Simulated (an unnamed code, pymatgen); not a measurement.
# From a powder pattern to the unit cell

The list is the powder pattern of one crystalline phase, taken with neutrons of λ = 1.5402 Å. It contains Pt, Zn and Si. Its calculated density is 7.17 g/cm³.

Simulated with pymatgen: kinematic powder neutron diffraction, constant wavelength, bound coherent scattering lengths of natural elements, Lorentz factor 1/(sin² θ cos θ), nuclear scattering alone; isotropic B of 0.22 Å² (Pt), 0.4 Å² (Zn) and 0.52 Å² (Si). Listed are lines of intensity 1 or more between 0° and 90°.

| 2θ (°) | I |
| --- | --- |
| 16.475 | 19.4 |
| 24.508 | 22.3 |
| 32.824 | 24.9 |
| 33.303 | 2.7 |
| 34.127 | 52.6 |
| 36.938 | 100.0 |
| 47.103 | 77.8 |
| 47.459 | 59.8 |
| 48.427 | 63.4 |
| 50.236 | 9.5 |
| 50.913 | 6.6 |
| 53.802 | 10.6 |
| 58.905 | 3.9 |
| 59.438 | 38.9 |
| 61.911 | 2.2 |
| 65.340 | 13.3 |
| 68.817 | 41.0 |
| 69.864 | 69.3 |
| 69.934 | 10.6 |
| 71.319 | 5.6 |
| 71.870 | 14.9 |
| 74.261 | 3.3 |
| 78.364 | 11.7 |
| 78.631 | 2.5 |
| 79.097 | 12.7 |
| 79.429 | 1.5 |
| 80.756 | 53.7 |
| 84.381 | 19.0 |
| 84.906 | 16.1 |
| 87.853 | 46.3 |
| 88.572 | 25.5 |
| 88.637 | 31.0 |

Find the lattice, the cell and the symmetry.

The lines index on tetragonal axes, where 1/d² = (h² + k²)/a² + l²/c². Least squares over the listed lines gives 1/a² = 0.067305 and 1/c² = 0.008653 Å⁻².

```
2θ (°)  1/d² obs  hkl  1/d² calc
16.475   0.03461  002    0.03461
24.508   0.07596  101    0.07596
32.824   0.13461  110    0.13461
33.303   0.13845  004    0.13846
34.127   0.14518  103    0.14519
36.938   0.16922  112    0.16922
47.103   0.26921  200    0.26922
47.459   0.27306  114    0.27306
48.427   0.28364  105    0.28364
50.236   0.30383  202    0.30383
50.913   0.31152  006    0.31152
53.802   0.34518  211    0.34518
58.905   0.40767  204    0.40767
59.438   0.41441  213    0.41441
```

(The table shows the first 14 lines; the rest index alike.) Cell: a = 3.8546 Å, c = 10.7499 Å; volume 159.7 Å³.

All indices obey h+k+l=2n, so the lattice is body-centred (I). The space group sets no further condition on zones or rows. Absences alone leave I4, I-4, I4/m, I422, I4mm, I-4m2, I-42m and I4/mmm; intensities must choose among them.

The cell's mass is ρV/1.6605 = 689 u, which 2 × ZnSi3Pt (344.75 u each) matches.

Structure used (ZnSi3Pt, I4mm (no. 107)):

```
site  atom    x    y       z
  2a    Pt  1/2  1/2  0.1213
  2a    Zn    0    0  0.0358
  4b    Si  1/2    0  0.2611
  2a    Si    0    0  0.4014
```

The structure is made up (other elements in a known structure type) and was relaxed with DFT (r2SCAN) in that symmetry; it need not be stable.

Run times and hardware (ZnSi3Pt), all on 4 threads of Arm Neoverse V2, shared host:

| program | run | level | atoms | k-mesh | cutoff | wall time |
| --- | --- | --- | --- | --- | --- | --- |
| pymatgen | neutron powder pattern | – | – | – | – | 1.1 s |
| unnamed code | cell relaxation | r2SCAN | 5 | 10×10×10 | 500 eV | 2.1 min |

[Logs are printed without paths, hosts, clocks, repeated set-up lines and the standing remarks that a program may print on its own settings, such as how far it seeks lower states.]

[A formula made up here can match a known compound.]
